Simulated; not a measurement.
**From LDA to G0W0: ZnCdTeSe (zincblende [001] superlattice)**

Aim: the quasiparticle gap of ZnCdTeSe (zincblende [001] superlattice), starting from LDA.

Method: LDA, then G0W0 on it, plane waves, PAW.

### 1. The structure

The cell holds 16 atoms: 4 Cd, 4 Se, 4 Zn and 4 Te. Cell: a = 4.248 Å, b = 4.238 Å, c = 23.997 Å, α = 90.0°, β = 90.0°, γ = 90.0°. It derives from CdSe. Regions: CdSe, 8 atoms (4 Cd and 4 Se); ZnTe, 8 atoms (4 Zn and 4 Te). The structure's axis is c.

The structure was relaxed with LDA. The runs that relaxed it are not among those shown. Spin-orbit coupling is left out unless a step names it. The default PAW set here is soft_2. Its files were made with PBE.

### 2. The LDA band structure

Levels along a band path and on the mesh show where this functional puts the band edges.

This step: DFT, LDA, plane waves, PAW.

Contents of input.yaml:

```yaml
crystal:
  lattice:
    - [4.2477516389, 0.0, 0.0]
    - [0.0, 4.2384241086, 0.0]
    - [0.0, 0.0, 23.9974504497]
  atoms:
    - { symbol: Cd, position: [0.0, 0.0, 0.0346465695] }
    - { symbol: Se, position: [0.5, 0.0, 0.097386858] }
    - { symbol: Cd, position: [0.5, 0.5, 0.1604098875] }
    - { symbol: Se, position: [0.0, 0.5, 0.2228865684] }
    - { symbol: Cd, position: [0.0, 0.0, 0.2857756091] }
    - { symbol: Se, position: [0.5, 0.0, 0.3482697111] }
    - { symbol: Cd, position: [0.5, 0.5, 0.4111120699] }
    - { symbol: Se, position: [0.0, 0.5, 0.4740668604] }
    - { symbol: Zn, position: [0.0, 0.0, 0.5266492238] }
    - { symbol: Te, position: [0.5, 0.0, 0.5885479153] }
    - { symbol: Zn, position: [0.5, 0.5, 0.6507445728] }
    - { symbol: Te, position: [0.0, 0.5, 0.7129711919] }
    - { symbol: Zn, position: [0.0, 0.0, 0.7754138374] }
    - { symbol: Te, position: [0.5, 0.0, 0.8376144462] }
    - { symbol: Zn, position: [0.5, 0.5, 0.9001038283] }
    - { symbol: Te, position: [0.0, 0.5, 0.9618497267] }
kpoints:
  mp_grid: { grid: [6, 6, 2] }
  band_path:
    path:
      - [[0.0, 0.0, 0.0], [0.5, 0.0, 0.0], [0.5, 0.5, 0.0], [0.0, 0.5, 0.0], [0.0, 0.0, 0.0], [0.0, 0.0, 0.5], [0.5, 0.0, 0.5], [0.5, 0.5, 0.5], [0.0, 0.5, 0.5], [0.0, 0.0, 0.5]]
      - [[0.5, 0.0, 0.0], [0.5, 0.0, 0.5]]
      - [[0.0, 0.5, 0.0], [0.0, 0.5, 0.5]]
      - [[0.5, 0.5, 0.0], [0.5, 0.5, 0.5]]
    npoints: 10
hamiltonian:
  xc: lda
scf:
  occupations: { method: fermi_dirac, width: 0.02 }
  n_extra_bands: 9
output:
  eigenvalues: true
  write_density: true
  write_potential: true
  elf: true
  volumetric_format: npy
```

Launch:

```sh
$ dft run input.yaml --threads 3 --pin off --max-ram 92160MiB --backend cuda --events-out ev --progress --plain --runs-dir out --devices 1 --max-vram 13GiB
```

Numbers of over 12 decimals in the logs are rounded to 6 here.

What it wrote:

```text
scf.n_extra_bands = 9 over 128 filled bands (N_el = 256.0): the run solves 137 bands
GPUs: using 1 of 1 available (devices: 1).
Engine: dft, x86_64-unknown-linux-gnu
Pseudopotentials: kind: paw
Pseudopotential: Cd, paw, valence charge 20, recommended cutoff 420 eV (normal), Cd.paw
Pseudopotential: Se, paw, valence charge 16, recommended cutoff 420 eV (normal), Se.paw
Pseudopotential: Zn, paw, valence charge 12, recommended cutoff 420 eV (normal), Zn.paw
Pseudopotential: Te, paw, valence charge 16, recommended cutoff 420 eV (normal), Te.paw
Functional definition: SPW92
  exchange = slater_x
  correlation = pw_c
device memory: the entry about to start is reckoned to put 8.0 GiB on a device that reports 60.8 GiB free (of which the cap on the GPU budget leaves the run 13.0 GiB)
GPU FFT provider: cuFFT
GPU libraries: cuBLAS 13.8.2, cuFFT 12.4.0, cuSOLVER 12.3.4
Crystal: 16 atoms, lattice volume = 432.045 Å³
Basis set: ecut = 420 eV, 8401 PW (Γ)
Bands: 137, of which v1, the nominal top of the filled ones, is band 128 counted from 1 (127 counted from 0)
Symmetry: 4 space group operations
Space group: Pmm2 (ITA 25), of the structure as read, at distance tolerance 7.6e-5 Å
k-points: 32 of 72
Non-local potential: Cd, projectors of the file, l = 0: 3, l = 1: 2, l = 2: 2, l = 3: 1
Non-local potential: Se, projectors of the file, l = 0: 2, l = 1: 2, l = 2: 3, l = 3: 1
Non-local potential: Zn, projectors of the file, l = 0: 2, l = 1: 2, l = 2: 3, l = 3: 1
Non-local potential: Te, projectors of the file, l = 0: 2, l = 1: 2, l = 2: 2, l = 3: 2
PAW form: soft (Blöchl's): semilocal exchange-correlation on the pseudo side does not see the compensation charge
PAW frozen core: Cd, regenerated for the run's functional, and the local potential with it (the file was generated under x = pbe(κ = 0.804, μ = 0.219515), c = pbe(β = 0.066725))
PAW frozen core: Se, regenerated for the run's functional, and the local potential with it (the file was generated under x = pbe(κ = 0.804, μ = 0.219515), c = pbe(β = 0.066725))
PAW frozen core: Zn, regenerated for the run's functional, and the local potential with it (the file was generated under x = pbe(κ = 0.804, μ = 0.219515), c = pbe(β = 0.066725))
PAW frozen core: Te, regenerated for the run's functional, and the local potential with it (the file was generated under x = pbe(κ = 0.804, μ = 0.219515), c = pbe(β = 0.066725))
PAW one-centre angular grid: Cd, 590 points (default); XC on 64 Gauss nodes
PAW one-centre angular grid: Se, 590 points (default); XC on 64 Gauss nodes
PAW one-centre angular grid: Zn, 590 points (default); XC on 64 Gauss nodes
PAW one-centre angular grid: Te, 590 points (default); XC on 64 Gauss nodes
Initial density: superposition of atomic densities (neutral atoms: chi_scale 0, normalization atom), corrected by the library's trained network
Initial wavefunctions: pseudopotential atomic-orbital guess
GPU buffer pool allocated for 145800 grid points (all kernels)
GPU transforms: local potential and band sums: pruned to the plane-wave sphere, on 30×30×162
Functional: x = slater, c = lda
SCF iter   1: F=—  HF=-94305.926401 eV  |F-HF|=—  |Δ(HF+E_count)|=         —  Δρ=6.13e-3  dr2=1.43e-1  ethr=1.77e-3  ⟨swp⟩=6.0  Hψ=16541  notcnv=0
preconditioner: auto → Resta (q_TF=auto, 2.500 Å⁻¹)  ε∞=6.2  [insulator: Δε(μ)=0.540 eV  Ē_g=9.434 eV  σ=0.020 eV  W_gap=1.00  n_scr=122 (ndim 8)  ℏωp=21.4 eV  f_vac=0.144  D(μ)=0.00/eV (n_scr^D=0)  ε∞_Penn≈6.2]
SCF iter   2: F=—  HF=-94305.889606 eV  |F-HF|=—  |Δ(HF+E_count)|=   3.68e-2  Δρ=2.64e-3  dr2=2.52e-2  ethr=5.57e-5  ⟨swp⟩=2.0  Hψ=7763  notcnv=0  defer=64
SCF iter   3: F=—  HF=-94305.887873 eV  |F-HF|=—  |Δ(HF+E_count)|=   1.73e-3  Δρ=1.14e-3  dr2=4.03e-3  ethr=9.85e-6  ⟨swp⟩=2.0  Hψ=6015  notcnv=0  defer=64
SCF iter   4: F=—  HF=-94305.888914 eV  |F-HF|=—  |Δ(HF+E_count)|=   1.04e-3  Δρ=5.64e-4  dr2=1.08e-3  ethr=1.57e-6  ⟨swp⟩=2.0  Hψ=6103  notcnv=0  defer=64
SCF iter   5: F=—  HF=-94305.886091 eV  |F-HF|=—  |Δ(HF+E_count)|=   2.82e-3  Δρ=1.48e-4  dr2=1.20e-4  ethr=4.20e-7  ⟨swp⟩=2.0  Hψ=5952  notcnv=0  defer=64
SCF iter   6: F=—  HF=-94305.884791 eV  |F-HF|=—  |Δ(HF+E_count)|=   1.30e-3  Δρ=5.39e-5  dr2=1.77e-5  ethr=4.70e-8  ⟨swp⟩=2.0  Hψ=5705  notcnv=0  defer=64
SCF iter   7: F=—  HF=-94305.889403 eV  |F-HF|=—  |Δ(HF+E_count)|=   4.61e-3  Δρ=2.16e-5  dr2=2.22e-6  ethr=6.90e-9  ⟨swp⟩=2.1  Hψ=7929  notcnv=0  defer=64
SCF iter   8: F=—  HF=-94305.889403 eV  |F-HF|=—  |Δ(HF+E_count)|=   4.75e-8  Δρ=1.34e-5  dr2=5.39e-7  ethr=8.66e-10  ⟨swp⟩=2.0  Hψ=7905  notcnv=0  defer=64
SCF iter   9: F=-94305.889403 eV  HF=-94305.889403 eV  |F-HF|=5.93e-8  |Δ(HF+E_count)|=   9.35e-8  Δρ=4.87e-6  dr2=8.43e-8  ethr=3.91e-11  ⟨swp⟩=6.8  Hψ=16132  notcnv=0
SCF 1 converged in 9 iterations: F = -94305.889403 eV  dr2 = 8.43e-8
  greatest PAW one-centre occupation: 1.000 electrons in one spin orbital (limit 2), on the Cd atom at site 0 (counted from 0), in its partial waves of l = 0
device memory: the entry about to start is reckoned to put 7.5 GiB on a device that reports 58.8 GiB free (of which the cap on the GPU budget leaves the run 13.0 GiB)
NSCF: frozen V_eff on 124 k-points
SCF converged after 9 iterations
Free energy (F): -94305.889403 eV
Harris-Foulkes:  -94305.889403 eV  (|F-HF|=5.93e-8)
Internal energy: -94305.889403 eV  (E = F + TS)
E sigma→0 (E₀):  -94305.889403 eV
Entropy (-TS):   -0.000000 eV (-0.000 meV/atom)
Fermi energy:    8.019623 eV
--- Per-component energies (eV) ---
  E_band       = -4616.224413
  E_kinetic    = 3758.029796
  E_local      = -43130.454681  (includes V_loc(G=0)·N_el)
  E_nonlocal   = -947.135093
  E_hartree    = 21026.300986
  E_xc         = -2156.651712
  E_vxc        = -1916.736291  (∫ρ·V_xc dr)
  E_paw        = -48162.004754  (= ΣΔE_a)
  E_vpaw       = -4432.527441  (= ΣTr[D̂ρ^β])
  E_aug_tail   = -0.004319  (compensation charges beyond the density's cutoff)
  E_ewald      = -24714.848559
  E_core_change = 20.878934  (= ΣΔE_core)
  E_smearing   = -0.000000  (= −TS)
  E_closure    = -0.000000  (closes the sum)
  Σ components = -94305.889403   (vs F -94305.889403, Δ=0.00e0)
--- Band table (eV; the first three rows and the last of 32) ---
  k-point 0: bands = [... 124 lower, 7.2182, 7.5269, 7.6675, 7.7757, 8.2539, 9.5935, 9.7720, 9.9617, ... 5 higher]
  k-point 1: bands = [... 124 lower, 7.3064, 7.3114, 7.6396, 7.7602, 8.6804, 9.0718, 9.9296, 9.9548, ... 5 higher]
  k-point 2: bands = [... 124 lower, 7.1525, 7.2070, 7.4025, 7.5843, 9.1694, 9.6465, 10.0699, 10.2140, ... 5 higher]
  k-point 31: bands = [... 124 lower, 5.3670, 5.3734, 5.3789, 5.4457, 10.2257, 10.2344, 10.2948, 10.3563, ... 5 higher]
```

It took 18 s on 1 × NVIDIA H100 80GB HBM3 (shared by 6 runs) with 3 threads of AMD EPYC 7R13 (Zen 3), shared host; peak memory 1.7 GiB; 33 s of CPU time.

In the SCF lines HF is the Harris–Foulkes energy and dr2 the Hartree energy of the density residual, in eV; the loop may stop once dr2 is under the threshold and the program's other checks hold. Hψ counts applications of the Hamiltonian.

Numbers from this step:

```yaml
filled_bands: 128
gap: 0.4782 eV
valence_top_at: Γ
conduction_bottom_at: Γ
least_direct_gap: 0.4782 eV
```

Over mesh and path the gap is 0.478 eV, direct, at k = Γ.

Electronic bands along the path, in eV, zero at the top of the highest nominally filled band:

```csv
point,band 125,band 126,band 127,band 128,band 129,band 130,band 131,band 132
Γ,-0.56,-0.25,-0.11,0.00,0.48,1.82,2.00,2.19
halfway,-0.71,-0.64,-0.58,-0.15,1.68,1.78,2.41,2.52
X,-0.97,-0.97,-0.94,-0.44,1.62,1.74,2.43,2.54
halfway,-1.79,-1.73,-1.63,-1.56,2.77,2.84,2.88,2.94
S,-2.38,-2.37,-2.37,-2.31,2.29,2.30,2.48,2.53
halfway,-1.80,-1.79,-1.65,-1.60,2.75,2.86,2.89,2.94
Y,-0.99,-0.99,-0.96,-0.91,1.71,1.74,2.50,2.53
halfway,-0.69,-0.65,-0.61,-0.31,1.68,1.85,2.53,2.57
Γ,-0.56,-0.25,-0.11,0.00,0.48,1.82,2.00,2.19
halfway,-0.50,-0.45,-0.12,-0.01,0.67,1.55,2.13,2.18
Z,-0.47,-0.46,-0.14,-0.02,0.90,1.30,2.15,2.18
halfway,-0.85,-0.74,-0.55,-0.15,1.71,1.90,2.20,2.46
U,-0.97,-0.97,-0.94,-0.44,1.73,1.92,2.10,2.13
halfway,-1.75,-1.74,-1.63,-1.56,2.77,2.88,2.96,3.02
R,-2.41,-2.40,-2.40,-2.33,2.45,2.46,2.52,2.58
halfway,-1.77,-1.76,-1.64,-1.59,2.75,2.90,2.98,3.03
T,-0.99,-0.99,-0.96,-0.91,1.87,1.93,2.06,2.09
halfway,-0.82,-0.69,-0.59,-0.32,1.71,1.97,2.25,2.50
Z,-0.47,-0.46,-0.14,-0.02,0.90,1.30,2.15,2.18
jump to X,-0.97,-0.97,-0.94,-0.44,1.62,1.74,2.43,2.54
halfway,-0.97,-0.97,-0.94,-0.44,1.67,1.81,2.25,2.28
U,-0.97,-0.97,-0.94,-0.44,1.73,1.92,2.10,2.13
jump to Y,-0.99,-0.99,-0.96,-0.91,1.71,1.74,2.50,2.53
halfway,-0.99,-0.99,-0.96,-0.91,1.77,1.80,2.26,2.26
T,-0.99,-0.99,-0.96,-0.91,1.87,1.93,2.06,2.09
jump to S,-2.38,-2.37,-2.37,-2.31,2.29,2.30,2.48,2.53
```

ELF in the ca plane at fractional y = 0.000, with atoms of Cd and Se and Zn and Te within 0.2 Å of it. It is the smooth field of the valence electrons, not physical close to the nuclei.

Values, 6 rows by 16 columns, each cell a mean:
```
0.48 0.40 0.26 0.09 0.02 0.12 0.47 0.41 0.25 0.10 0.02 0.14 0.09 0.22 0.34 0.08
0.20 0.41 0.72 0.45 0.04 0.07 0.20 0.40 0.72 0.47 0.04 0.08 0.25 0.55 0.52 0.37
0.16 0.70 0.44 0.67 0.10 0.02 0.16 0.70 0.44 0.68 0.11 0.02 0.37 0.39 0.16 0.51
0.16 0.67 0.58 0.64 0.09 0.02 0.15 0.67 0.58 0.65 0.09 0.03 0.35 0.46 0.25 0.50
0.25 0.33 0.63 0.35 0.03 0.09 0.25 0.32 0.63 0.36 0.03 0.10 0.21 0.48 0.56 0.29
0.56 0.47 0.17 0.04 0.02 0.13 0.54 0.49 0.17 0.05 0.02 0.15 0.05 0.16 0.22 0.04
```
Columns run along c (16.0 Å, from fractional 0.00 to 0.67 of the cell), rows up along a (4.2 Å). Atoms in or near the plane, at fractional coordinates: Cd at (0.03, 0.00), Se at (0.10, 0.50), Cd at (0.29, 0.00), Se at (0.35, 0.50), Zn at (0.53, 0.00), Te at (0.59, 0.50).

Electrostatic potential energy in the ca plane at fractional y = 0.000, with atoms of Cd and Se and Zn and Te within 0.2 Å of it. With pseudopotentials it is smooth inside the atoms' cores, unlike the true potential.

Values in eV, 6 rows by 16 columns, each cell a mean:
```
 12   9 -14 -12   9  12  12   7 -21  -6  10  12  12   7 -21  -5
 12  11   5   2  -2   9  12  11   6   0  -3   9  12  11   6   0
 12  12  11  -1  -3   1  12  12  10   0   7   3  12  12  10   0
 12  12  11   0  -7   2  12  12  10  -2   3   5  12  12  10  -2
 12  11   0   0   4  11  12  10   0   1   1  11  12  10  -1   1
 12   9 -17 -15   9  12  12   6 -24  -9  11  12  12   6 -25  -8
```
Columns run along c (16.0 Å, from fractional 0.17 to 0.83 of the cell; values clipped at the 3rd and 97th percentile), rows up along a (4.2 Å). Atoms in or near the plane, at fractional coordinates: Cd at (0.29, 0.00), Se at (0.35, 0.50), Zn at (0.53, 0.00), Te at (0.59, 0.50), Zn at (0.78, 0.00).

(Continued in part 2 of 3.)

[Paths, hosts, dates, memory and timing lines, banners, echoed tables and standing remarks are left out of the program output.]

[Logs are printed without paths, hosts, clocks, repeated set-up lines and the standing remarks that a program may print on its own settings, such as how far it seeks lower states.]

[Runs of the session that timed out or met a known fault of the program may be left out.]

[Cells called generated may have been cut or substituted from an entry of the Crystallography Open Database or the Materials Project.]

[Hosts, paths, dates, database ids (printed as entryN), source tags and the programs' standing remarks are cut or masked in the printed files.]

[Where an RPA ε∞ is given, it is that of the G0W0 mesh and is not shown converged in it. Names of k-points follow the symmetry that the program found, which can be lower than the space group named. Band edges on a path are those of the sampled points; other points can move an edge, and change direct to indirect where valleys lie close.]

[Hybrid gaps are those of their k-mesh and are not shown converged in it.]
